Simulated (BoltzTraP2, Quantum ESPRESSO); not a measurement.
# Band extrema and thermoelectric coefficients of SnO2 (invented, CdI2 type), part 3 of 7

How do electrons and holes move in SnO2 (invented, CdI2 type)? Find the band edges, their curvature and the transport coefficients against doping.

Quantum ESPRESSO 7.5; DFT LDA, scalar-relativistic, plane waves, PseudoDojo norm-conserving pseudopotentials.

So far, gap on the ground-state mesh (eV): step 2 (a first look on a coarse mesh) 1.29; step 3 (relaxing the structure) 1.87. The relaxed cell has a = 3.181, c = 4.452 Å (conventional setting).

## 4. Ground state

The self-consistent density of the unstrained cell, on which its band runs build.

scf.in

```
 &control
    calculation='scf',
    prefix='x',
    outdir='./tmp',
    pseudo_dir='./pseudo',
    tprnfor=.true.,
    tstress=.true.,
 /
 &system
    ibrav=0,
    nat=3,
    ntyp=2,
    ecutwfc=84.0,
    occupations='fixed',
    nbnd=15,
 /
 &electrons
    conv_thr=1.0d-12,
    mixing_beta=0.7,
    electron_maxstep=100,
 /
ATOMIC_SPECIES
 Sn    118.7100  Sn.upf
 O      15.9990  O.upf
CELL_PARAMETERS angstrom
     3.180976708    0.000000000    0.000000000
    -1.590488354    2.754806638    0.000000000
     0.000000000    0.000000000    4.451571039
ATOMIC_POSITIONS crystal
 Sn     0.000000000   0.000000000   0.000000000
 O      0.333333333   0.666666667   0.221832380
 O      0.666666667   0.333333333   0.778167620
K_POINTS automatic
 9 9 4 0 0 0
```

Command:

```bash
OMP_NUM_THREADS=1 mpirun -n 4 pw.x -nk 4 -in scf.in > scf.out
```

The program printed:

```text
[banner, memory and clock lines left out]
Program PWSCF v.7.5

     Message from routine setup:
     using ibrav=0 with symmetry is DISCOURAGED, use correct ibrav instead

     G-vector sticks info

     bravais-lattice index     =            0
     lattice parameter (alat)  =       6.0112  a.u.
     unit-cell volume          =     263.2458 (a.u.)^3
     number of atoms/cell      =            3
     number of atomic types    =            2
     number of electrons       =        26.00
     number of Kohn-Sham states=           15
     kinetic-energy cutoff     =      84.0000  Ry
     charge density cutoff     =     336.0000  Ry
     scf convergence threshold =      1.0E-12
     mixing beta               =       0.7000
     number of iterations used =            8  plain     mixing
     Exchange-correlation= SLA  PW   NOGX NOGC
                           (   1   4   0   0   0   0   0)

     celldm(1)=   6.011175  celldm(2)=   0.000000  celldm(3)=   0.000000
     celldm(4)=   0.000000  celldm(5)=   0.000000  celldm(6)=   0.000000

     crystal axes: (cart. coord. in units of alat)
               a(1) = (   1.000000   0.000000   0.000000 )
               a(2) = (  -0.500000   0.866025   0.000000 )
               a(3) = (   0.000000   0.000000   1.399435 )

     reciprocal axes: (cart. coord. in units 2 pi/alat)
               b(1) = (  1.000000  0.577350 -0.000000 )
               b(2) = (  0.000000  1.154701  0.000000 )
               b(3) = (  0.000000 -0.000000  0.714574 )

     PseudoPot. # 1 for Sn read from file:
     ./pseudo/Sn.upf
     Pseudo is Norm-conserving + core correction, Zval = 14.0
     Using radial grid of 1608 points,  6 beta functions with:
                l(1) =   0
                l(2) =   0
                l(3) =   1
                l(4) =   1
                l(5) =   2
                l(6) =   2

     PseudoPot. # 2 for O  read from file:
     ./pseudo/O.upf
     Pseudo is Norm-conserving + core correction, Zval =  6.0
     Using radial grid of  926 points,  5 beta functions with:
                l(1) =   0
                l(2) =   0
                l(3) =   1
                l(4) =   1
                l(5) =   2

     atomic species   valence    mass     pseudopotential
     Sn               14.00   118.71000     Sn( 1.00)
     O                 6.00    15.99900     O ( 1.00)

     12 Sym. Ops., with inversion, found

   Cartesian axes

     site n.     atom                  positions (alat units)
         1        Sn     tau(   1) = (   0.0000000   0.0000000   0.0000000  )
         2        O      tau(   2) = (  -0.0000000   0.5773503   0.3104401  )
         3        O      tau(   3) = (   0.5000000   0.2886751   1.0889952  )

     number of k points=    43
                       cart. coord. in units 2pi/alat
        k(    1) = (   0.0000000   0.0000000   0.0000000), wk =   0.0061728
        k(    2) = (   0.0000000   0.0000000   0.1786435), wk =   0.0123457
        k(    3) = (   0.0000000   0.0000000  -0.3572870), wk =   0.0061728
        k(    4) = (   0.0000000   0.1283001   0.0000000), wk =   0.0370370
        k(    5) = (   0.0000000   0.1283001   0.1786435), wk =   0.0370370
        k(    6) = (   0.0000000   0.1283001  -0.3572870), wk =   0.0370370
        k(    7) = (   0.0000000   0.2566001   0.0000000), wk =   0.0370370
        k(    8) = (   0.0000000   0.2566001   0.1786435), wk =   0.0370370
        k(    9) = (   0.0000000   0.2566001  -0.3572870), wk =   0.0370370
        k(   10) = (   0.0000000   0.3849002   0.0000000), wk =   0.0370370
        k(   11) = (   0.0000000   0.3849002   0.1786435), wk =   0.0370370
        k(   12) = (   0.0000000   0.3849002  -0.3572870), wk =   0.0370370
        k(   13) = (   0.0000000   0.5132002   0.0000000), wk =   0.0370370
        k(   14) = (   0.0000000   0.5132002   0.1786435), wk =   0.0370370
        k(   15) = (   0.0000000   0.5132002  -0.3572870), wk =   0.0370370
        k(   16) = (   0.1111111   0.1924501   0.0000000), wk =   0.0370370
[...]
k(   36) = (   0.3333333   0.5773503  -0.3572870), wk =   0.0123457
        k(   37) = (   0.0000000   0.1283001  -0.1786435), wk =   0.0370370
        k(   38) = (   0.0000000   0.2566001  -0.1786435), wk =   0.0370370
        k(   39) = (   0.0000000   0.3849002  -0.1786435), wk =   0.0370370
        k(   40) = (   0.0000000   0.5132002  -0.1786435), wk =   0.0370370
        k(   41) = (  -0.1111111   0.3207501  -0.1786435), wk =   0.0740741
        k(   42) = (  -0.1111111   0.4490502  -0.1786435), wk =   0.0740741
        k(   43) = (  -0.2222222   0.5132002  -0.1786435), wk =   0.0740741

     Dense  grid:    27403 G-vectors     FFT dimensions: (  36,  36,  50)

     Initial potential from superposition of free atoms

     starting charge      25.9988, renormalised to      26.0000
     Starting wfcs are   17 randomized atomic wfcs

     per-process dynamical memory:    27.7 Mb

     Self-consistent Calculation

     iteration #  1     ecut=    84.00 Ry     beta= 0.70
     Davidson diagonalization with overlap
     ethr =  1.00E-02,  avg # of iterations =  2.0

     total energy              =    -222.83772030 Ry
     estimated scf accuracy    <       0.75236259 Ry

     iteration #  2     ecut=    84.00 Ry     beta= 0.70
     Davidson diagonalization with overlap
     ethr =  2.89E-03,  avg # of iterations =  2.5

     total energy              =    -223.04638173 Ry
     estimated scf accuracy    <       0.82050946 Ry

     iteration #  3     ecut=    84.00 Ry     beta= 0.70
     Davidson diagonalization with overlap
     ethr =  2.89E-03,  avg # of iterations =  2.0

     total energy              =    -223.19411079 Ry
     estimated scf accuracy    <       0.00375941 Ry

     iteration #  4     ecut=    84.00 Ry     beta= 0.70
     Davidson diagonalization with overlap
     ethr =  1.45E-05,  avg # of iterations =  4.7

     total energy              =    -223.19648232 Ry
     estimated scf accuracy    <       0.00405267 Ry

     iteration #  5     ecut=    84.00 Ry     beta= 0.70
     Davidson diagonalization with overlap
     ethr =  1.45E-05,  avg # of iterations =  2.0

     total energy              =    -223.19672742 Ry
     estimated scf accuracy    <       0.00029620 Ry

     iteration #  6     ecut=    84.00 Ry     beta= 0.70
     Davidson diagonalization with overlap
     ethr =  1.14E-06,  avg # of iterations =  2.4

     total energy              =    -223.19683432 Ry
     estimated scf accuracy    <       0.00003895 Ry

     iteration #  7     ecut=    84.00 Ry     beta= 0.70
     Davidson diagonalization with overlap
[...]
ethr =  1.00E-13,  avg # of iterations =  2.9

     End of self-consistent calculation

          k = 0.0000 0.0000 0.0000 (  3403 PWs)   bands (ev):

   -12.4662 -12.2310 -12.2310 -11.9440 -11.9440 -10.5262  -8.3732   3.5184
     6.1192   6.1192   6.5284   6.5284   7.5510   9.4733  13.4050

          k = 0.0000 0.0000 0.1786 (  3463 PWs)   bands (ev):

   -12.4617 -12.2309 -12.2309 -11.9445 -11.9445 -10.4370  -8.5095   3.8066
     6.0786   6.0786   6.5857   6.5857   6.6570  10.3840  13.3309

          k = 0.0000 0.0000-0.3573 (  3432 PWs)   bands (ev):

   -12.4573 -12.2308 -12.2308 -11.9450 -11.9450 -10.3341  -8.6588   4.2302
     5.8734   6.0458   6.0458   6.6354   6.6354  11.1406  13.1409

          k = 0.0000 0.1283 0.0000 (  3407 PWs)   bands (ev):

   -12.4166 -12.3175 -12.1982 -11.9800 -11.9471 -10.4405  -8.1677   3.3985
     5.3012   5.7253   6.2733   6.7421   7.6060  10.2716  13.9182

          k = 0.0000 0.1283 0.1786 (  3422 PWs)   bands (ev):

   -12.4158 -12.3171 -12.1983 -11.9815 -11.9476 -10.3497  -8.2988   3.5292
     5.5750   5.8022   5.9467   6.6633   7.1937  10.8988  13.7836

          k = 0.0000 0.1283-0.3573 (  3410 PWs)   bands (ev):

   -12.4112 -12.3196 -12.1981 -11.9827 -11.9482 -10.2529  -8.4358   3.7530
     5.3622   5.7723   6.1396   6.7126   6.7489  11.5053  13.5121

          k = 0.0000 0.2566 0.0000 (  3411 PWs)   bands (ev):

   -12.6387 -12.2033 -12.1232 -12.0274 -11.9454 -10.1608  -7.7129   2.7207
     4.3995   5.0972   5.7013   6.9350   7.5835  11.6774  14.8920

          k = 0.0000 0.2566 0.1786 (  3422 PWs)   bands (ev):

   -12.6461 -12.2011 -12.1237 -12.0293 -11.9457 -10.0672  -7.8323   2.6126
     4.7778   5.1968   5.5782   6.8113   7.3380  11.9005  14.7063

          k = 0.0000 0.2566-0.3573 (  3434 PWs)   bands (ev):

   -12.6468 -12.2013 -12.1237 -12.0301 -11.9463  -9.9912  -7.9320   2.6924
     4.3363   5.2255   6.3934   6.7864   6.8143  12.2418  14.1786

          k = 0.0000 0.3849 0.0000 (  3415 PWs)   bands (ev):

   -12.9177 -12.1175 -12.0729 -11.9872 -11.9057  -9.7088  -7.3072   1.6625
     3.7820   4.5311   5.5436   7.0362   7.4225  12.7261  15.0511

          k = 0.0000 0.3849 0.1786 (  3424 PWs)   bands (ev):

   -12.9258 -12.1183 -12.0738 -11.9864 -11.9058  -9.6245  -7.3975   1.5702
     3.7731   4.6297   5.7832   6.8974   7.2805  12.6041  15.1590

          k = 0.0000 0.3849-0.3573 (  3436 PWs)   bands (ev):

   -12.9280 -12.1202 -12.0744 -11.9841 -11.9060  -9.5772  -7.4426   1.6103
     3.3524   4.6945   6.5150   6.8134   6.9474  12.7726  14.4739

          k = 0.0000 0.5132 0.0000 (  3436 PWs)   bands (ev):

   -13.0823 -12.1324 -12.0651 -11.9034 -11.8530  -9.3001  -7.1369   0.9953
     3.3252   4.1996   5.6979   7.0783   7.2174  13.0341  15.1075

          k = 0.0000 0.5132 0.1786 (  3422 PWs)   bands (ev):

   -13.0886 -12.1340 -12.0662 -11.9006 -11.8530  -9.2456  -7.1738   0.9485
     3.0873   4.2899   6.0018   6.9423   7.2339  12.8926  14.9589

          k = 0.0000 0.5132-0.3573 (  3424 PWs)   bands (ev):

   -13.0926 -12.1358 -12.0671 -11.8971 -11.8531  -9.2134  -7.1820   0.9518
     2.7373   4.3754   6.5135   6.8192   7.0949  12.9378  14.5082

          k = 0.1111 0.1925 0.0000 (  3407 PWs)   bands (ev):

   -12.5084 -12.3397 -12.1091 -12.0163 -11.9508 -10.2454  -7.8448   2.9890
     4.8106   4.8119   6.4454   6.4710   7.6067  11.3225  14.7529

          k = 0.1111 0.1925 0.1786 (  3422 PWs)   bands (ev):

[...]
k = 0.1111 0.1925-0.3573 (  3436 PWs)   bands (ev):

[...]
k = 0.1111 0.3208 0.0000 (  3414 PWs)   bands (ev):

[...]
k = 0.1111 0.3208 0.1786 (  3422 PWs)   bands (ev):

[...]
k = 0.1111 0.3208-0.3573 (  3432 PWs)   bands (ev):

[...]
k = 0.1111 0.4491 0.0000 (  3424 PWs)   bands (ev):

[...]
k = 0.1111 0.4491 0.1786 (  3419 PWs)   bands (ev):

[...]
k = 0.1111 0.4491-0.3573 (  3418 PWs)   bands (ev):

[...]
k = 0.1111 0.5774 0.0000 (  3432 PWs)   bands (ev):

[...]
k = 0.1111 0.5774 0.1786 (  3429 PWs)   bands (ev):

[...]
k = 0.1111 0.5774-0.3573 (  3412 PWs)   bands (ev):

[...]
k = 0.2222 0.3849 0.0000 (  3429 PWs)   bands (ev):

[...]
k = 0.2222 0.3849 0.1786 (  3409 PWs)   bands (ev):

[...]
k = 0.2222 0.3849-0.3573 (  3416 PWs)   bands (ev):

[...]
k = 0.2222 0.5132 0.0000 (  3437 PWs)   bands (ev):

[...]
k = 0.2222 0.5132 0.1786 (  3416 PWs)   bands (ev):

[...]
k = 0.2222 0.5132-0.3573 (  3412 PWs)   bands (ev):

[...]
k = 0.3333 0.5774 0.0000 (  3411 PWs)   bands (ev):

[...]
k = 0.3333 0.5774 0.1786 (  3429 PWs)   bands (ev):

[...]
k = 0.3333 0.5774-0.3573 (  3408 PWs)   bands (ev):

   -12.6972 -12.6972 -11.9997 -11.9997 -11.9127  -7.8627  -7.8627   0.7843
     3.3856   3.3856   4.3280   7.5277   7.5277  13.9479  16.4007

          k = 0.0000 0.1283-0.1786 (  3422 PWs)   bands (ev):

   -12.4119 -12.3201 -12.1980 -11.9812 -11.9477 -10.3550  -8.2938   3.5937
     5.1981   5.7009   6.4154   6.7860   7.0310  10.8953  13.7661

          k = 0.0000 0.2566-0.1786 (  3422 PWs)   bands (ev):

   -12.6395 -12.2036 -12.1232 -12.0283 -11.9459 -10.0921  -7.8054   2.8056
     4.1026   5.1224   6.1333   6.9136   7.2892  11.9688  14.4464

          k = 0.0000 0.3849-0.1786 (  3424 PWs)   bands (ev):

   -12.9199 -12.1195 -12.0734 -11.9849 -11.9060  -9.6649  -7.3485   1.6965
     3.3696   4.5890   6.0110   6.9589   7.3720  12.8812  14.4207

          k = 0.0000 0.5132-0.1786 (  3422 PWs)   bands (ev):

   -13.0863 -12.1343 -12.0660 -11.8999 -11.8531  -9.2691  -7.1438   0.9850
     2.9606   4.2772   6.0381   6.9624   7.3087  13.0597  14.5722

          k =-0.1111 0.3208-0.1786 (  3422 PWs)   bands (ev):

   -12.7658 -12.2596 -12.0621 -12.0127 -11.9190  -9.7593  -7.5176   2.0903
     3.6175   4.8087   6.0471   6.6270   7.4464  12.6566  14.9312

          k =-0.1111 0.4491-0.1786 (  3419 PWs)   bands (ev):

   -12.9732 -12.1979 -12.0980 -11.9529 -11.8719  -9.2506  -7.2458   1.2047
     3.1299   4.2900   5.8621   6.7822   7.4310  13.2417  14.9093

          k =-0.2222 0.5132-0.1786 (  3416 PWs)   bands (ev):

   -12.8914 -12.4335 -12.0615 -11.9612 -11.8909  -8.5698  -7.4035   0.8096
     3.2593   3.8765   5.1629   6.8991   7.3926  13.6727  16.0986

     highest occupied, lowest unoccupied level (ev):     7.6067    9.4733

!    total energy              =    -223.19683641 Ry
     estimated scf accuracy    <          7.8E-13 Ry

     The total energy is the sum of the following terms:
     one-electron contribution =     -81.26131733 Ry
     hartree contribution      =      59.07748021 Ry
     xc contribution           =     -60.09414785 Ry
     ewald contribution        =    -140.91885145 Ry

     convergence has been achieved in  12 iterations

     Forces acting on atoms (cartesian axes, Ry/au):

     atom    1 type  1   force =     0.00000000    0.00000000    0.00000000
     atom    2 type  2   force =     0.00000000   -0.00000000    0.00000126
     atom    3 type  2   force =    -0.00000000    0.00000000   -0.00000126

     Total force =     0.000002     Total SCF correction =     0.000001
     SCF correction compared to forces is large: reduce conv_thr to get better values

     Computing stress (Cartesian axis) and pressure

          total   stress  (Ry/bohr**3)                   (kbar)     P=       -0.40
  -0.00000259   0.00000000   0.00000000           -0.38        0.00        0.00
   0.00000000  -0.00000259   0.00000000            0.00       -0.38        0.00
   0.00000000   0.00000000  -0.00000294            0.00        0.00       -0.43

     XML data file, charge density, pseudopotentials, collected wavefunctions
```

Wall time 11 s (4 MPI ranks of Arm Neoverse V1, shared host); peak memory 0.08 GiB.

At this level the gap is 1.87 eV on the k-mesh of the self-consistent run, which can miss the band edges.

[end of part 3 of 7]

[Launcher and loader lines and one remark on files are left out of these logs.]

[Logs are printed without paths, hosts, clocks, repeated set-up lines and the standing remarks that a program may print on its own settings, such as how far it seeks lower states.]

[Hosts, paths, dates, database ids (printed as entryN), source tags and the programs' standing remarks are cut or masked in the printed files.]
